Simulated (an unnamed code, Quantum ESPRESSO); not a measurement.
# 3 layers of hexagonal BN between Cu(111) leads, 2.3 Å off each face: ballistic transmission, part 2 of 4

How well does the junction conduct in the ballistic limit? It is: 3 layers of hexagonal BN between Cu(111) leads, 2.3 Å off each face.

Quantum ESPRESSO 7.5; plane-wave DFT, LDA, GBRV ultrasoft pseudopotentials; cross-check by the unnamed code with PAW datasets.

So far. Step 2 (Self-consistent run): The run needed 56 iterations to bring the estimated error under 1e-07 Ry; the largest force on any atom, held or free, is 1.25 eV/Å.

### Step 3. The open system

Level of this step: transmission by pwcond, lead and junction from one cell; plane-wave DFT, LDA, GBRV ultrasoft pseudopotentials (Quantum ESPRESSO).

prefixt takes both regions from one run: the lead from 0 to bdl, the scattering region from bdl to bds (units of alat). ikind = 1 puts the same lead on both sides. The program's T_tot counts both spins in a run without spin; the tables below give T per spin.

cond.in reads:

```
&inputcond
  outdir = './out'
  prefixt = 'scf'
  tran_file = 'cond.dat'
  bdl = 2.4494897430
  bds = 14.1726965302
  ikind = 1
  ewind = 4.0
  epsproj = 1e-05
  nz1 = 7
  energy0 = 0.4
  denergy = -0.4
/
19
  0.00000000 0.00000000 0.00694444
  0.00000000 0.08333333 0.04166667
  0.00000000 0.16666667 0.04166667
  0.00000000 0.25000000 0.04166667
  0.00000000 0.33333333 0.04166667
  0.00000000 0.41666667 0.04166667
  0.00000000 0.50000000 0.02083333
  0.08333333 0.16666667 0.04166667
  0.08333333 0.25000000 0.08333333
  0.08333333 0.33333333 0.08333333
  0.08333333 0.41666667 0.08333333
  0.08333333 0.50000000 0.08333333
  0.16666667 0.33333333 0.04166667
  0.16666667 0.41666667 0.08333333
  0.16666667 0.50000000 0.08333333
  0.16666667 0.58333333 0.04166667
  0.25000000 0.50000000 0.04166667
  0.25000000 0.58333333 0.08333333
  0.33333333 0.66666667 0.01388889
3
```

Started as:

```sh
$ OMP_NUM_THREADS=1 mpirun -n 4 pwcond.x -in cond.in > cond.out
```

What it wrote:

```text
[banner, memory and clock lines left out]
Program PWCOND v.7.5 starts

          URL

     ./out/scf.save/

     IMPORTANT: XC functional enforced from input :
     Exchange-correlation= PZ
                           (   1   1   0   0   0   0   0)
     Any further DFT definition will be discarded
     Please, verify this is what you really want

     Check: negative core charge=   -0.000001
     Reading collected, re-writing distributed wavefunctions

===== INPUT FILE containing all the regions =====

     GEOMETRY:

     lattice parameter (alat)  =       4.8639  a.u.
     the volume                =    1412.3388 (a.u.)^3
     the cross section         =      20.4881 (a.u.)^2
     l of the unit cell        =      14.1727 (alat)
     number of atoms/cell      =           19
     number of atomic types    =            3

     crystal axes: (cart. coord. in units of alat)
               a(1) = (  1.0000  0.0000  0.0000 )
               a(2) = (  0.5000  0.8660  0.0000 )
               a(3) = (  0.0000  0.0000 14.1727 )

   Cartesian axes

     site n.     atom                  positions (alat units)
          1        Cu     tau(  1)=(  0.0000  0.0000 14.1727  )
          2        Cu     tau(  2)=(  0.5000  0.2887  0.8165  )
          3        Cu     tau(  3)=(  1.0000  0.5774  1.6330  )
          4        Cu     tau(  4)=(  0.0000  0.0000  2.4495  )
          5        Cu     tau(  5)=(  0.5000  0.2887  3.2660  )
          6        Cu     tau(  6)=(  1.0000  0.5774  4.0825  )
          7        B      tau(  7)=(  1.0000  0.5774  4.9761  )
          8        N      tau(  8)=(  0.0000  0.0000  4.9761  )
          9        B      tau(  9)=(  0.0000  0.0000  6.2699  )
         10        N      tau( 10)=(  1.0000  0.5774  6.2699  )
         11        B      tau( 11)=(  1.0000  0.5774  7.5636  )
         12        N      tau( 12)=(  0.0000  0.0000  7.5636  )
         13        Cu     tau( 13)=(  1.0000  0.5774  8.4572  )
         14        Cu     tau( 14)=(  0.0000  0.0000  9.2737  )
         15        Cu     tau( 15)=(  0.5000  0.2887 10.0902  )
         16        Cu     tau( 16)=(  1.0000  0.5774 10.9067  )
         17        Cu     tau( 17)=(  0.0000  0.0000 11.7232  )
         18        Cu     tau( 18)=(  0.5000  0.2887 12.5397  )
         19        Cu     tau( 19)=(  1.0000  0.5774 13.3562  )

     nr1s                      =           20
     nr2s                      =           20
     nr3s                      =          288
     nr1sx                     =           20
     nr2sx                     =           20
     nr3sx                     =          288
     nr1                       =           24
     nr2                       =           24
     nr3                       =          320
     nr1x                      =           24
     nr2x                      =           24
     nr3x                      =          320

 _______________________________
  Radii of nonlocal spheres:

     type       ibeta     ang. mom.          radius (alat units)
       Cu         1         0                    0.3212
       Cu         2         0                    0.3212
       Cu         3         1                    0.3212
       Cu         4         1                    0.3212
       Cu         5         2                    0.3212
       Cu         6         2                    0.3212
       B          1         0                    0.2572
       B          2         0                    0.2572
       B          3         1                    0.2572
       B          4         1                    0.2572
       N          1         0                    0.2485
       N          2         0                    0.2485
       N          3         1                    0.2485
       N          4         1                    0.2485
----- General information -----

--- T calc. with identical leads (ikind=1) ---

     nrx                       =           20
     nry                       =           20
     nz1                       =            7

     energy0               =         4.0E-01
     denergy               =        -4.0E-01
     nenergy               =          3
     ecut2d                =         4.0E+01
     ewind                 =         4.0E+00
     epsproj               =         1.0E-05

     number of k_|| points=   19
                       cryst. coord.
        k(    1) = (   0.0000000   0.0000000), wk =   0.0069444
        k(    2) = (   0.0000000   0.0833333), wk =   0.0416667
        k(    3) = (   0.0000000   0.1666667), wk =   0.0416667
        k(    4) = (   0.0000000   0.2500000), wk =   0.0416667
        k(    5) = (   0.0000000   0.3333333), wk =   0.0416667
        k(    6) = (   0.0000000   0.4166667), wk =   0.0416667
        k(    7) = (   0.0000000   0.5000000), wk =   0.0208333
        k(    8) = (   0.0833333   0.1666667), wk =   0.0416667
        k(    9) = (   0.0833333   0.2500000), wk =   0.0833333
        k(   10) = (   0.0833333   0.3333333), wk =   0.0833333
        k(   11) = (   0.0833333   0.4166667), wk =   0.0833333
        k(   12) = (   0.0833333   0.5000000), wk =   0.0833333
        k(   13) = (   0.1666667   0.3333333), wk =   0.0416667
        k(   14) = (   0.1666667   0.4166667), wk =   0.0833333
        k(   15) = (   0.1666667   0.5000000), wk =   0.0833333
        k(   16) = (   0.1666667   0.5833333), wk =   0.0416667
        k(   17) = (   0.2500000   0.5000000), wk =   0.0416667
        k(   18) = (   0.2500000   0.5833333), wk =   0.0833333
        k(   19) = (   0.3333333   0.6666667), wk =   0.0138889
----- Information about left/right lead -----

     nocros                   =           18
     noins                    =           36
     norb                     =           72
     norbf                    =          246
     nrz                      =           50

      iorb      type   ibeta   ang. mom.   m       position (alat)
        1        1       1        0        1   taunew(   1)=(  0.0000  0.0000  0.0000)
        2        1       2        0        1   taunew(   2)=(  0.0000  0.0000  0.0000)
        3        1       3        1        1   taunew(   3)=(  0.0000  0.0000  0.0000)
        4        1       3        1        2   taunew(   4)=(  0.0000  0.0000  0.0000)
        5        1       3        1        3   taunew(   5)=(  0.0000  0.0000  0.0000)
        6        1       4        1        1   taunew(   6)=(  0.0000  0.0000  0.0000)
        7        1       4        1        2   taunew(   7)=(  0.0000  0.0000  0.0000)
        8        1       4        1        3   taunew(   8)=(  0.0000  0.0000  0.0000)
        9        1       5        2        1   taunew(   9)=(  0.0000  0.0000  0.0000)
[...]
182        1       4        1        3   taunew( 182)=(  0.0000  0.0000  9.2737)
      183        1       5        2        1   taunew( 183)=(  0.0000  0.0000  9.2737)
      184        1       5        2        2   taunew( 184)=(  0.0000  0.0000  9.2737)
      185        1       5        2        3   taunew( 185)=(  0.0000  0.0000  9.2737)
      186        1       5        2        4   taunew( 186)=(  0.0000  0.0000  9.2737)
      187        1       5        2        5   taunew( 187)=(  0.0000  0.0000  9.2737)
      188        1       6        2        1   taunew( 188)=(  0.0000  0.0000  9.2737)
      189        1       6        2        2   taunew( 189)=(  0.0000  0.0000  9.2737)
      190        1       6        2        3   taunew( 190)=(  0.0000  0.0000  9.2737)
      191        1       6        2        4   taunew( 191)=(  0.0000  0.0000  9.2737)
      192        1       6        2        5   taunew( 192)=(  0.0000  0.0000  9.2737)
      193        1       1        0        1   taunew( 193)=(  0.5000  0.2887 10.0902)
      194        1       2        0        1   taunew( 194)=(  0.5000  0.2887 10.0902)
      195        1       3        1        1   taunew( 195)=(  0.5000  0.2887 10.0902)
      196        1       3        1        2   taunew( 196)=(  0.5000  0.2887 10.0902)
      197        1       3        1        3   taunew( 197)=(  0.5000  0.2887 10.0902)
      198        1       4        1        1   taunew( 198)=(  0.5000  0.2887 10.0902)
      199        1       4        1        2   taunew( 199)=(  0.5000  0.2887 10.0902)
      200        1       4        1        3   taunew( 200)=(  0.5000  0.2887 10.0902)
      201        1       5        2        1   taunew( 201)=(  0.5000  0.2887 10.0902)
      202        1       5        2        2   taunew( 202)=(  0.5000  0.2887 10.0902)
      203        1       5        2        3   taunew( 203)=(  0.5000  0.2887 10.0902)
      204        1       5        2        4   taunew( 204)=(  0.5000  0.2887 10.0902)
      205        1       5        2        5   taunew( 205)=(  0.5000  0.2887 10.0902)
      206        1       6        2        1   taunew( 206)=(  0.5000  0.2887 10.0902)
      207        1       6        2        2   taunew( 207)=(  0.5000  0.2887 10.0902)
      208        1       6        2        3   taunew( 208)=(  0.5000  0.2887 10.0902)
      209        1       6        2        4   taunew( 209)=(  0.5000  0.2887 10.0902)
      210        1       6        2        5   taunew( 210)=(  0.5000  0.2887 10.0902)
      211        1       1        0        1   taunew( 211)=(  1.0000  0.5774 10.9067)
      212        1       2        0        1   taunew( 212)=(  1.0000  0.5774 10.9067)
      213        1       3        1        1   taunew( 213)=(  1.0000  0.5774 10.9067)
      214        1       3        1        2   taunew( 214)=(  1.0000  0.5774 10.9067)
      215        1       3        1        3   taunew( 215)=(  1.0000  0.5774 10.9067)
      216        1       4        1        1   taunew( 216)=(  1.0000  0.5774 10.9067)
      217        1       4        1        2   taunew( 217)=(  1.0000  0.5774 10.9067)
      218        1       4        1        3   taunew( 218)=(  1.0000  0.5774 10.9067)
      219        1       5        2        1   taunew( 219)=(  1.0000  0.5774 10.9067)
      220        1       5        2        2   taunew( 220)=(  1.0000  0.5774 10.9067)
      221        1       5        2        3   taunew( 221)=(  1.0000  0.5774 10.9067)
      222        1       5        2        4   taunew( 222)=(  1.0000  0.5774 10.9067)
      223        1       5        2        5   taunew( 223)=(  1.0000  0.5774 10.9067)
      224        1       6        2        1   taunew( 224)=(  1.0000  0.5774 10.9067)
      225        1       6        2        2   taunew( 225)=(  1.0000  0.5774 10.9067)
      226        1       6        2        3   taunew( 226)=(  1.0000  0.5774 10.9067)
      227        1       6        2        4   taunew( 227)=(  1.0000  0.5774 10.9067)
      228        1       6        2        5   taunew( 228)=(  1.0000  0.5774 10.9067)
      229        1       1        0        1   taunew( 229)=(  0.0000  0.0000 11.7232)
      230        1       2        0        1   taunew( 230)=(  0.0000  0.0000 11.7232)
      231        1       3        1        1   taunew( 231)=(  0.0000  0.0000 11.7232)
      232        1       3        1        2   taunew( 232)=(  0.0000  0.0000 11.7232)
      233        1       3        1        3   taunew( 233)=(  0.0000  0.0000 11.7232)
      234        1       4        1        1   taunew( 234)=(  0.0000  0.0000 11.7232)
      235        1       4        1        2   taunew( 235)=(  0.0000  0.0000 11.7232)
      236        1       4        1        3   taunew( 236)=(  0.0000  0.0000 11.7232)
      237        1       5        2        1   taunew( 237)=(  0.0000  0.0000 11.7232)
      238        1       5        2        2   taunew( 238)=(  0.0000  0.0000 11.7232)
      239        1       5        2        3   taunew( 239)=(  0.0000  0.0000 11.7232)
      240        1       5        2        4   taunew( 240)=(  0.0000  0.0000 11.7232)
      241        1       5        2        5   taunew( 241)=(  0.0000  0.0000 11.7232)
      242        1       6        2        1   taunew( 242)=(  0.0000  0.0000 11.7232)
      243        1       6        2        2   taunew( 243)=(  0.0000  0.0000 11.7232)
      244        1       6        2        3   taunew( 244)=(  0.0000  0.0000 11.7232)
      245        1       6        2        4   taunew( 245)=(  0.0000  0.0000 11.7232)
      246        1       6        2        5   taunew( 246)=(  0.0000  0.0000 11.7232)
 ngper, shell number =           61           9
 ngper, n2d =           61          55
---  E-Ef =    0.4000000  k =    0.0000000   0.0000000
---  ie =          1  ik =          1
 Nchannels of the left tip =            0
 Right moving states:
   k1(2pi/a)   k2(2pi/a)   E-Ef (eV)
 Left moving states:
   k1(2pi/a)   k2(2pi/a)   E-Ef (eV)

 to transmit
          E-Ef(ev), T =    0.4000000   0.0000000
---  E-Ef =    0.0000000  k =    0.0000000   0.0000000
---  ie =          2  ik =          1
 Nchannels of the left tip =            0
 Right moving states:
   k1(2pi/a)   k2(2pi/a)   E-Ef (eV)
 Left moving states:
   k1(2pi/a)   k2(2pi/a)   E-Ef (eV)

 to transmit
          E-Ef(ev), T =    0.0000000   0.0000000
---  E-Ef =   -0.4000000  k =    0.0000000   0.0000000
---  ie =          3  ik =          1
 Nchannels of the left tip =            0
 Right moving states:
   k1(2pi/a)   k2(2pi/a)   E-Ef (eV)
 Left moving states:
   k1(2pi/a)   k2(2pi/a)   E-Ef (eV)

 to transmit
          E-Ef(ev), T =   -0.4000000   0.0000000
 ngper, shell number =           61          35
 ngper, n2d =           61          60
[... further energies and points left out ...]
---  E-Ef =    0.4000000  k =    0.3333333   0.6666667
---  ie =          1  ik =         19
 Nchannels of the left tip =            0
 Right moving states:
   k1(2pi/a)   k2(2pi/a)   E-Ef (eV)
 Left moving states:
   k1(2pi/a)   k2(2pi/a)   E-Ef (eV)

 to transmit
          E-Ef(ev), T =    0.4000000   0.0000000
---  E-Ef =    0.0000000  k =    0.3333333   0.6666667
---  ie =          2  ik =         19
 Nchannels of the left tip =            0
 Right moving states:
   k1(2pi/a)   k2(2pi/a)   E-Ef (eV)
 Left moving states:
   k1(2pi/a)   k2(2pi/a)   E-Ef (eV)

 to transmit
          E-Ef(ev), T =    0.0000000   0.0000000
---  E-Ef =   -0.4000000  k =    0.3333333   0.6666667
---  ie =          3  ik =         19
 Nchannels of the left tip =            0
 Right moving states:
   k1(2pi/a)   k2(2pi/a)   E-Ef (eV)
 Left moving states:
   k1(2pi/a)   k2(2pi/a)   E-Ef (eV)

 to transmit
          E-Ef(ev), T =   -0.4000000   0.0000000
   T_tot     0.40000      0.25688E-02
   T_tot     0.00000      0.15727E-02
   T_tot    -0.40000      0.16284E-02

Note: The following floating-point exceptions are signalling: IEEE_UNDERFLOW_FLAG
Note: The following floating-point exceptions are signalling: IEEE_UNDERFLOW_FLAG
Note: The following floating-point exceptions are signalling: IEEE_UNDERFLOW_FLAG
Note: The following floating-point exceptions are signalling: IEEE_UNDERFLOW_FLAG
```

Numbers from this step:

| Property | Result |
| --- | --- |
| lead channels at the Fermi level, one spin | 0.7708 |
| transmission at the Fermi level, one spin | 7.86e-4 |
| conductance | 7.86e-4 G₀ |

Per spin; mean over the k mesh across the current. Open channels, zone mean against energy, zero at the Fermi level:

| energy (eV) | open channels, zone mean |
| --- | --- |
| -0.400 | 0.812 |
| 0.000 | 0.771 |
| 0.400 | 0.812 |

Per spin; mean over the k mesh across the current. Table of transmission, zone mean by energy, zero at the Fermi level:

| energy (eV) | transmission, zone mean |
| --- | --- |
| -0.400 | 8.1e-4 |
| 0.000 | 7.9e-4 |
| 0.400 | 0.00128 |

At 0.000 eV; k in fractions of b1, b2. Transmission by k point:

| k1 | k2 | weight | t | channels |
| --- | --- | --- | --- | --- |
| 0 | 0 | 0.006944 | 0 | 0 |
| 0 | 0.08333 | 0.04167 | 0 | 0 |
| 0 | 0.1667 | 0.04167 | 0.003393 | 1 |
| 0 | 0.25 | 0.04167 | 0.001261 | 1 |
| 0 | 0.3333 | 0.04167 | 1.50e-4 | 1 |
| 0 | 0.4167 | 0.04167 | 1.05e-4 | 1 |
| 0 | 0.5 | 0.02083 | 0.004654 | 1 |
| 0.08333 | 0.1667 | 0.04167 | 0.003761 | 1 |
| 0.08333 | 0.25 | 0.08333 | 0.001822 | 1 |
| 0.08333 | 0.3333 | 0.08333 | 4.49e-4 | 1 |
| 0.08333 | 0.4167 | 0.08333 | 2.35e-6 | 1 |
| 0.08333 | 0.5 | 0.08333 | 0.001345 | 1 |
| 0.1667 | 0.3333 | 0.04167 | 5.74e-4 | 1 |
| 0.1667 | 0.4167 | 0.08333 | 2.89e-5 | 1 |
| 0.1667 | 0.5 | 0.08333 | 3.10e-6 | 1 |
| 0.1667 | 0.5833 | 0.04167 | 0 | 0 |
| 0.25 | 0.5 | 0.04167 | 0 | 0 |
| 0.25 | 0.5833 | 0.08333 | 0 | 0 |
| 0.3333 | 0.6667 | 0.01389 | 0 | 0 |

At no point does T exceed the number of channels.

[end of part 2 of 4]

[Logs are printed without paths, hosts, clocks, repeated set-up lines and the standing remarks that a program may print on its own settings, such as how far it seeks lower states.]

[Hosts, paths, dates, database ids (printed as entryN), source tags and the programs' standing remarks are cut or masked in the printed files.]

[Maps of the electrostatic potential energy from the unnamed code leave out the sawtooth potential of an applied field or a dipole correction, so their vacuum need not be flat; planar profiles and work functions include it.]
